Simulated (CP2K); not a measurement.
# Core excitations of tetrahydrofuran

Aim: the absorption lines of gas-phase tetrahydrofuran (C K edge), atom by atom, and how they depend on functional, basis and the core-level correction.

Main program and level: CP2K 2026.2; linear-response TDDFT with core-valence separation, all-electron GAPW.

## (1) The starting structure

Bond lengths: C1–C2 1.507 Å, C2–C3 1.513 Å, C3–O4 1.435 Å, C1–C5 1.513 Å, O4–C5 1.435 Å, C1–H6 1.093 Å, C1–H7 1.097 Å, C2–H8 1.093 Å, C2–H9 1.096 Å, C3–H10 1.094 Å, C3–H11 1.095 Å, C5–H12 1.095 Å, C5–H13 1.094 Å. Angles: C1–C2–C3 101.9°, C1–C2–H8 113.8°, C1–C2–H9 109.8°, C3–C2–H8 113.0°, C3–C2–H9 109.9°, H8–C2–H9 108.3°, C2–C1–C5 101.9°, C2–C1–H6 113.8°, C2–C1–H7 109.8°, C5–C1–H6 113.0°, C5–C1–H7 109.9°, H6–C1–H7 108.3°, C2–C3–O4 106.7°, C2–C3–H10 112.6°.

## (2) Geometry

The start structure is a rough guess, built from the bonding pattern.

Input file run.inp:

```
&GLOBAL
  PROJECT mol
  RUN_TYPE GEO_OPT
  PRINT_LEVEL LOW
  PREFERRED_DIAG_LIBRARY SCALAPACK
&END GLOBAL
&MOTION
  &GEO_OPT
    OPTIMIZER BFGS
    MAX_ITER 60
    MAX_FORCE 6.0E-4
    MAX_DR 6.0E-3
    RMS_DR 3.0E-3
  &END GEO_OPT
&END MOTION
&FORCE_EVAL
  &DFT
    BASIS_SET_FILE_NAME BASIS_MOLOPT_UZH
    POTENTIAL_FILE_NAME POTENTIAL_UZH
    CHARGE 0
    &MGRID
      CUTOFF 320
      REL_CUTOFF 40
    &END MGRID
    &SCF
      EPS_SCF 1.0E-6
      MAX_SCF 60
    &END SCF
    &XC
      &XC_FUNCTIONAL PBE
      &END XC_FUNCTIONAL
    &END XC
  &END DFT
  &SUBSYS
    &CELL
      ABC 11 11 11
      PERIODIC XYZ
    &END CELL
    &TOPOLOGY
      &CENTER_COORDINATES
      &END CENTER_COORDINATES
    &END TOPOLOGY
    &COORD
      C    -0.245400    1.002800   -0.241300
      C     0.910300    0.317200    0.441400
      C     0.739900   -1.114000   -0.019700
      O    -0.667500   -1.325200   -0.200800
      C    -1.327200   -0.051900   -0.157000
      H    -0.533700    1.949100    0.223500
      H     0.006500    1.197300   -1.290600
      H     1.886300    0.736200    0.183400
      H     0.786600    0.377000    1.529200
      H     1.132300   -1.837600    0.700200
      H     1.229300   -1.280300   -0.985300
      H    -1.868800    0.010800    0.792900
      H    -2.048600    0.018600   -0.975800
    &END COORD
    &KIND C
      BASIS_SET TZV2P-MOLOPT-PBE-GTH-q4
      POTENTIAL GTH-PBE-q4
    &END KIND
    &KIND O
      BASIS_SET TZV2P-MOLOPT-PBE-GTH-q6
      POTENTIAL GTH-PBE-q6
    &END KIND
    &KIND H
      BASIS_SET TZV2P-MOLOPT-PBE-GTH-q1
      POTENTIAL GTH-PBE-q1
    &END KIND
  &END SUBSYS
&END FORCE_EVAL
```

Run with:

```console
> OMP_NUM_THREADS=4 cp2k.psmp -i run.inp -o run.out
```

Numbers of over 12 decimals in the logs are rounded to 6 here.

Output:

```text
 [... set-up and first SCF ...]
    13 DIIS/Diag.  0.23E-05    1.1     0.00000089       -43.5217040596 -2.32E-12
  *** SCF run converged in    13 steps ***
  Electronic density on regular grids:        -30.0000000362       -0.0000000362
  Core density on regular grids:               29.9999999979       -0.0000000021
  Total charge density on r-space grids:       -0.0000000382
  Total charge density g-space grids:          -0.0000000382
  Overlap energy of the core charge distribution:               2.31892e-06
[...]
Total charge density on r-space grids:        0.0000000241
  Total charge density g-space grids:           0.0000000241
  Overlap energy of the core charge distribution:               1.97526e-06
  Self energy of the core charge distribution:               -106.118959
  Core Hamiltonian energy:                                     32.604701
  Hartree energy:                                              43.377568
  Exchange-correlation energy:                                -13.386712
  Total energy:                                               -43.523400
 ENERGY| Total FORCE_EVAL ( QS ) energy [hartree]            -43.523400
```

The job ended after 2.4 min (4 threads of Intel Xeon Platinum 8223CL at 3.00GHz (Skylake/Cascade Lake), shared host; peak memory 0.76 GiB; 6 min of CPU time).

The optimisation converged. Bond lengths (Å): C1–C2 1.536, C1–C5 1.530, C2–C3 1.529, C3–O4 1.447, O4–C5 1.448, C–H 1.097 to 1.105.

## (3) C K edge, PBEh(45%), aug-cc-pVDZ

One atom of each bonding pattern is excited: C1 (bonded to 2 C and 2 H), counted 2 times and C3 (bonded to C, O and 2 H), counted 2 times.

Input file run.inp:

```
&GLOBAL
  PROJECT mol
  RUN_TYPE ENERGY
  PRINT_LEVEL LOW
  PREFERRED_DIAG_LIBRARY SCALAPACK
&END GLOBAL
&FORCE_EVAL
  &DFT
    BASIS_SET_FILE_NAME EMSL_BASIS_SETS
    POTENTIAL_FILE_NAME POTENTIAL
    AUTO_BASIS RI_XAS MEDIUM
    CHARGE 0
    &MGRID
      CUTOFF 300
      REL_CUTOFF 50
      NGRIDS 5
    &END MGRID
    &QS
      METHOD GAPW
    &END QS
    &POISSON
      PERIODIC NONE
      PSOLVER WAVELET
    &END POISSON
    &SCF
      SCF_GUESS ATOMIC
      EPS_SCF 1.0E-07
      MAX_SCF 60
    &END SCF
    &XC
      &XC_FUNCTIONAL
        &HYB_GGA_XC_PBEH
          _BETA 0.45
        &END HYB_GGA_XC_PBEH
      &END XC_FUNCTIONAL
      &HF
        FRACTION 0.45
        &MEMORY
          MAX_MEMORY 6000
        &END MEMORY
      &END HF
    &END XC
    &XAS_TDP
      &DONOR_STATES
        DEFINE_EXCITED BY_INDEX
        ATOM_LIST 1 3
        STATE_TYPES 1s 1s
        N_SEARCH 5
        LOCALIZE
      &END DONOR_STATES
      TAMM_DANCOFF T
      N_EXCITED 30
      GRID C 150 200
      &KERNEL
        RI_REGION 3
        &XC_FUNCTIONAL
          &HYB_GGA_XC_PBEH
            _BETA 0.45
          &END HYB_GGA_XC_PBEH
        &END XC_FUNCTIONAL
        &EXACT_EXCHANGE
          FRACTION 0.45
        &END EXACT_EXCHANGE
      &END KERNEL
    &END XAS_TDP
    &LOCALIZE
    &END LOCALIZE
  &END DFT
  &SUBSYS
    &CELL
      ABC 12 12 12
      PERIODIC NONE
    &END CELL
    &TOPOLOGY
      &CENTER_COORDINATES
      &END CENTER_COORDINATES
    &END TOPOLOGY
    &COORD
      C    -0.251038    1.015697   -0.250167
      C     0.927761    0.321049    0.448471
      C     0.752709   -1.124639   -0.018115
      O    -0.671919   -1.330984   -0.164255
      C    -1.345880   -0.049031   -0.152080
      H    -0.539623    1.963926    0.220261
      H    -0.004594    1.217012   -1.302817
      H     1.904782    0.739734    0.175907
      H     0.818502    0.386260    1.540819
      H     1.135662   -1.868090    0.695729
      H     1.245895   -1.292642   -0.992899
      H    -1.915264    0.045971    0.789620
      H    -2.056993   -0.024262   -0.990475
    &END COORD
    &KIND C
      BASIS_SET aug-cc-pVDZ
      POTENTIAL ALL
    &END KIND
    &KIND O
      BASIS_SET aug-cc-pVDZ
      POTENTIAL ALL
    &END KIND
    &KIND H
      BASIS_SET aug-cc-pVDZ
      POTENTIAL ALL
    &END KIND
  &END SUBSYS
&END FORCE_EVAL
```

Output:

```text
[banner, memory and clock lines left out]
 [... set-up lines ...]
 [... banner ...]
 TOTAL NUMBERS AND MAXIMUM NUMBERS
  Total number of            - Atomic kinds:                                   3
                             - Atoms:                                         13
                             - Shell sets:                                    80
                             - Shells:                                        85
                             - Primitive Cartesian functions:                141
                             - Cartesian basis functions:                    197
                             - Spherical basis functions:                    187
  Maximum angular momentum of the orbital basis functions:                     2
 SCF PARAMETERS         Density guess:                                    ATOMIC
                        max_scf:                                              60
                        max_scf_history:                                       0
                        max_diis:                                              4
                        eps_scf:                                        1.00E-07
                        eps_scf_history:                                0.00E+00
                        eps_diis:                                       1.00E-01
                        eps_eigval:                                     1.00E-05
                        level_shift [a.u.]:                             0.000000
                        Mixing method:                           DIRECT_P_MIXING
                        No outer SCF
 Extrapolation method: initial_guess
 Number of electrons:                                                         40
 Number of occupied orbitals:                                                 20
 Number of molecular orbitals:                                                20
 Number of orbital functions:                                                187
 Number of independent orbital functions:                                    187
 SCF WAVEFUNCTION OPTIMIZATION
  Step     Update method      Time    Convergence         Total energy    Change
     1 P_Mix/Diag. 0.40E+00   12.1     0.45253369      -233.6362472554 -2.34E+02
     2 P_Mix/Diag. 0.40E+00    3.6     0.26293661      -232.8637678737  7.72E-01
     3 P_Mix/Diag. 0.40E+00    3.1     0.17178169      -232.5325600000  3.31E-01
     4 P_Mix/Diag. 0.40E+00    3.0     0.11072327      -232.3841286630  1.48E-01
     5 P_Mix/Diag. 0.40E+00    2.9     0.07110704      -232.3137125729  7.04E-02
     6 DIIS/Diag.  0.37E-02    3.3     0.05545647      -232.2783631320  3.53E-02
     7 DIIS/Diag.  0.30E-03    3.5     0.00123792      -232.2355497493  4.28E-02
     8 DIIS/Diag.  0.13E-03    3.7     0.00011502      -232.2355502608 -5.12E-07
     9 DIIS/Diag.  0.12E-03    3.6     0.00008549      -232.2355502672 -6.37E-09
    10 DIIS/Diag.  0.25E-04    3.1     0.00003863      -232.2355502798 -1.26E-08
    11 DIIS/Diag.  0.39E-05    2.7     0.00000239      -232.2355502834 -3.53E-09
    12 DIIS/Diag.  0.14E-05    2.9     0.00000084      -232.2355502834 -3.30E-11
    13 DIIS/Diag.  0.11E-05    3.4     0.00000051      -232.2355502834 -3.64E-12
    14 DIIS/Diag.  0.69E-06    3.1     0.00000020      -232.2355502834 -5.68E-13
    15 DIIS/Diag.  0.54E-07    3.2     0.00000002      -232.2355502834  2.84E-14
  *** SCF run converged in    15 steps ***
  Electronic density on regular grids:        -30.6431428804        9.3568571196
  Core density on regular grids:               40.0000000000       -0.0000000000
  Hard and soft densities (Lebedev):         -202.2051035724     -192.8482461524
  Total Rho_soft + Rho1_hard - Rho1_soft      -40.0000003005
  Total charge density (r-space):              -0.0000003005
  Total Rho_soft + Rho0_soft (g-space):        -0.0000003731
  Overlap energy of the core charge distribution:               5.54923e-06
  Self energy of the core charge distribution:               -200.644898
  Core Hamiltonian energy:                                    -31.817224
  Hartree energy:                                              73.152028
  Exchange-correlation energy:                                 -8.149228
  Hartree-Fock Exchange energy:                               -14.316534
  GAPW| Exc from hard and soft atomic rho1:                   -10.592454
  GAPW| local Eh = 1 center integrals:                        -39.867246
  Total energy:                                              -232.235550
  !===========================================================================!
  !                              XAS TDP                                      !
  !    Starting TDDFPT driven X-rays absorption spectroscopy calculations     !
  !===========================================================================!
  # Create and initialize the XAS_TDP environment
 LOCALIZE| The spread relative to a set of orbitals is computed
 LOCALIZE| Orbitals to be localized: Those with index between          1 and        5
 LOCALIZE| Spread defined by the Berry phase operator
 LOCALIZE| Optimal unitary transformation generated by Jacobi algorithm
  XAS_TDP| Reference calculation: Restricted Closed-Shell Kohn-Sham
  XAS_TDP| Tamm-Dancoff Approximation (TDA): On
  XAS_TDP| Transition Dipole Representation: VELOCITY
  XAS_TDP| EPS_PGF_XAS: 1.0E-05 (= EPS_PGF_ORB)
  XAS_TDP| EPS_FILTER: 1.0E-10
  XAS_TDP| Radial Grid(s) Info: Kind,  na,  nr
                                   C, 150, 200
  XAS_TDP| RI Region's Radius:  3.00 Ang
  XAS_TDP| XC Kernel Functional(s) used for the kernel:
 [... set-up lines ...]
  XAS_TDP| Exact Exchange Kernel: Yes
  EXACT_EXCHANGE| Scale: 0.450
  EXACT_EXCHANGE| Potential : Coulomb
  EXACT_EXCHANGE| EPS_SCREENING: 1.0E-08
  XAS_TDP| Overlap matrix occupation:  1.00
  # Localizing core orbitals for better identification
    Spread Functional     sum_in -w_i ln(|z_in|^2)    sum_in w_i(1-|z_in|^2)
                          sum_in w_i(1-|z_in|^2)/n
    Initial Spread (Berry) :                 6.7397846799        6.5290912454
                                             1.3058182491
    Localization by iterative Jacobi rotation
    Localization  for spin   1 converged in      3 iterations
    Spread Functional     sum_in -w_i ln(|z_in|^2)    sum_in w_i(1-|z_in|^2)
                          sum_in w_i(1-|z_in|^2)/n
    Total Spread (Berry) :                   0.4470509031        0.4465192517
                                             0.0893038503
  # Diagonalize localized MOs wrt the KS matrix in the subspace of each excited
    atom for better donor state identification.
  # Assign the relevant subset of the    5  lowest energy MOs to excited atoms
                    Associated    Associated        Distance to   MO spread (Ang^2)
  Spin  MO index    atom index     atom kind    MO center (Ang)   -w_i ln(|z_ij|^2)
     1         2             3             C          7.743E-05           2.755E-02
     1         4             1             C          9.126E-06           2.756E-02
  # Integrating the xc kernel on the atomic grids ...
      Excited atom, natoms in RI_REGION:
                 1                   12
                 3                   10
  # Computing the RI 3-center Coulomb integrals ...
  # Computing the RI 3-center Exchange integrals for batch    1(/   1) of 2 atoms of kind: C
  # Start of calculations for donor state of type 1s for atom   1 of kind C
    The following localized MO(s) have been associated with the donor state(s)
    based on the overlap with the components of a minimal STO basis:
                                             Spin   MO index     overlap(sum)
                                                1          4          0.99109
    The next best overlap for spin 1 is 0.00000 for MO with index    1
    Mulliken population analysis retricted to the associated MO(s) yields:
                                                  Spin  MO index     charge
                                                     1         4      0.991
    Calculations done:
    First singlet XAS excitation energy (eV):                283.823283
  # Start of calculations for donor state of type 1s for atom   3 of kind C
    The following localized MO(s) have been associated with the donor state(s)
    based on the overlap with the components of a minimal STO basis:
                                             Spin   MO index     overlap(sum)
                                                1          2          0.99347
    The next best overlap for spin 1 is 0.00000 for MO with index    1
    Mulliken population analysis retricted to the associated MO(s) yields:
                                                  Spin  MO index     charge
                                                     1         2      0.993
    Calculations done:
    First singlet XAS excitation energy (eV):                284.937754
  !===========================================================================!
  !     End of TDDFPT driven X-rays absorption spectroscopy calculations      !
  !===========================================================================!
 ENERGY| Total FORCE_EVAL ( QS ) energy [hartree]           -232.235550
```

Wall time 70 s (4 threads); peak memory 2 GiB; 3.2 min of CPU time.

187 basis functions. The leading line of an atom is its first one with 35 % of the strongest within 2.5 eV of its lowest line over the strength cut. The first lines with a strength over 0.0015, states within 0.01 eV together:

| atom | energy (eV) | states | strength, one atom |
| --- | --- | --- | --- |
| C1 (bonded to 2 C and 2 H), 2 alike | 283.82 | 1 | 0.0091 |
|  | 284.29 | 1 | 0.0185 |
|  | 284.87 | 1 | 0.0022 |
|  | 285.63 | 1 | 0.0028 |
|  | 285.76 | 1 | 0.0024 |
|  | 285.83 | 1 | 0.0031 |
|  | 286.05 | 1 | 0.0077 |
| C3 (bonded to C, O and 2 H), 2 alike | 284.94 | 1 | 0.0161 |
|  | 285.48 | 1 | 0.0308 |
|  | 285.49 | 1 | 0.0188 |
|  | 286.33 | 1 | 0.0025 |
|  | 286.66 | 1 | 0.0064 |
|  | 286.89 | 2 | 0.0030 |
|  | 287.55 | 1 | 0.0122 |

On this uncorrected scale the thresholds (GW2X ionisation energy less its shift, from the run below) lie at C1 285.9 and C3 287.0 eV; lines above them are discretised continuum.

Broadened with Gaussians of full width 0.5 eV, alike atoms added (oscillator strength per eV; rows of zeros left out):

| E (eV) | sum | C1 | C3 |
| --- | --- | --- | --- |
| 283.25 | 0.001 | 0.001 | 0.000 |
| 283.50 | 0.011 | 0.011 | 0.000 |
| 283.75 | 0.035 | 0.035 | 0.000 |
| 284.00 | 0.051 | 0.051 | 0.000 |
| 284.25 | 0.073 | 0.072 | 0.000 |
| 284.50 | 0.053 | 0.045 | 0.007 |
| 284.75 | 0.057 | 0.015 | 0.041 |
| 285.00 | 0.083 | 0.011 | 0.072 |
| 285.25 | 0.130 | 0.008 | 0.123 |
| 285.50 | 0.205 | 0.019 | 0.186 |
| 285.75 | 0.129 | 0.042 | 0.087 |
| 286.00 | 0.073 | 0.057 | 0.016 |
| 286.25 | 0.096 | 0.082 | 0.015 |
| 286.50 | 0.140 | 0.113 | 0.027 |
| 286.75 | 0.118 | 0.086 | 0.032 |
| 287.00 | 0.071 | 0.052 | 0.019 |
| 287.25 | 0.085 | 0.057 | 0.028 |
| 287.50 | 0.147 | 0.056 | 0.091 |
| 287.75 | 0.166 | 0.036 | 0.130 |
| 288.00 | 0.120 | 0.036 | 0.084 |
| 288.25 | 0.090 | 0.040 | 0.050 |
| 288.50 | 0.072 | 0.029 | 0.043 |
| 288.75 | 0.048 | 0.017 | 0.031 |
| 289.00 | 0.051 | 0.014 | 0.037 |
| 289.25 | 0.066 | 0.033 | 0.033 |
| 289.50 | 0.056 | 0.038 | 0.019 |
| 289.75 | 0.027 | 0.013 | 0.014 |
| 290.00 | 0.013 | 0.006 | 0.008 |
| 290.25 | 0.026 | 0.018 | 0.007 |

## (4) GW2X correction, C K edge

Changed: GW2X switched on. The orbitals of the earlier run with this functional and basis are copied in, so most of the SCF is skipped.

Edit run.inp of step 3 so:

```diff
@@ -25,3 +25,3 @@
     &SCF
-      SCF_GUESS ATOMIC
+      SCF_GUESS RESTART
       EPS_SCF 1.0E-07
@@ -64,2 +64,4 @@
       &END KERNEL
+      &GW2X
+      &END GW2X
     &END XAS_TDP
```

Output:

```text
 [... SCF ...]
 Total energy:                                              -232.235550
 [...]
  # Start of calculations for donor state of type 1s for atom   1 of kind C
    The following localized MO(s) have been associated with the donor state(s)
    based on the overlap with the components of a minimal STO basis:
                                             Spin   MO index     overlap(sum)
                                                1          4          0.99109
    The next best overlap for spin 1 is 0.00000 for MO with index    1
    Mulliken population analysis retricted to the associated MO(s) yields:
                                                  Spin  MO index     charge
                                                     1         4      0.991
    - GW2X correction for donor MO with spin  1 and MO index    4:
                             iteration                convergence (eV)
                                     1                       11.622611
                                     2                        1.415814
                                     3                        0.010132
                                     4                        0.000000
      Final GW2X shift for this donor MO (eV):   6.041911
    Calculations done:
    First singlet XAS excitation energy (eV):                289.865194
    Ionization potentials for XPS (GW2X):                    291.957493
  # Start of calculations for donor state of type 1s for atom   3 of kind C
    The following localized MO(s) have been associated with the donor state(s)
    based on the overlap with the components of a minimal STO basis:
                                             Spin   MO index     overlap(sum)
                                                1          2          0.99347
    The next best overlap for spin 1 is 0.00000 for MO with index    1
    Mulliken population analysis retricted to the associated MO(s) yields:
                                                  Spin  MO index     charge
                                                     1         2      0.993
    - GW2X correction for donor MO with spin  1 and MO index    2:
                             iteration                convergence (eV)
                                     1                       11.520003
                                     2                        1.353818
                                     3                        0.009107
      Final GW2X shift for this donor MO (eV):   6.201247
    Calculations done:
    First singlet XAS excitation energy (eV):                291.139002
    Ionization potentials for XPS (GW2X):                    293.159863
  !===========================================================================!
  !     End of TDDFPT driven X-rays absorption spectroscopy calculations      !
  !===========================================================================!
 ENERGY| Total FORCE_EVAL ( QS ) energy [hartree]           -230.991854
```

The job ended after 30 s (4 threads; peak memory 2 GiB; 86 s of CPU time).

The closing ENERGY line (-230.992 Ha) differs from the SCF total energy (-232.236 Ha); it is printed after the GW2X step and isn't used here.

Against PBEh(45%) in aug-cc-pVDZ, the leading lines move by +6.05 eV (C1, to 289.87) and +6.20 eV (C3, to 291.14).

| atom | GW2X shift (eV) | core ionisation energy (eV) | leading line (eV) | term value (eV) |
| --- | --- | --- | --- | --- |
| C1 | 6.04 | 291.96 | 289.87 | 2.09 |
| C3 | 6.20 | 293.16 | 291.14 | 2.02 |

(Part 1 of 2 ends here.)

[Banner, clock and machine lines of the logs are left out without a mark of their own.]

[Logs are printed without paths, hosts, clocks, repeated set-up lines and the standing remarks that a program may print on its own settings, such as how far it seeks lower states.]

[Hosts, paths, dates, database ids (printed as entryN), source tags and the programs' standing remarks are cut or masked in the printed files.]
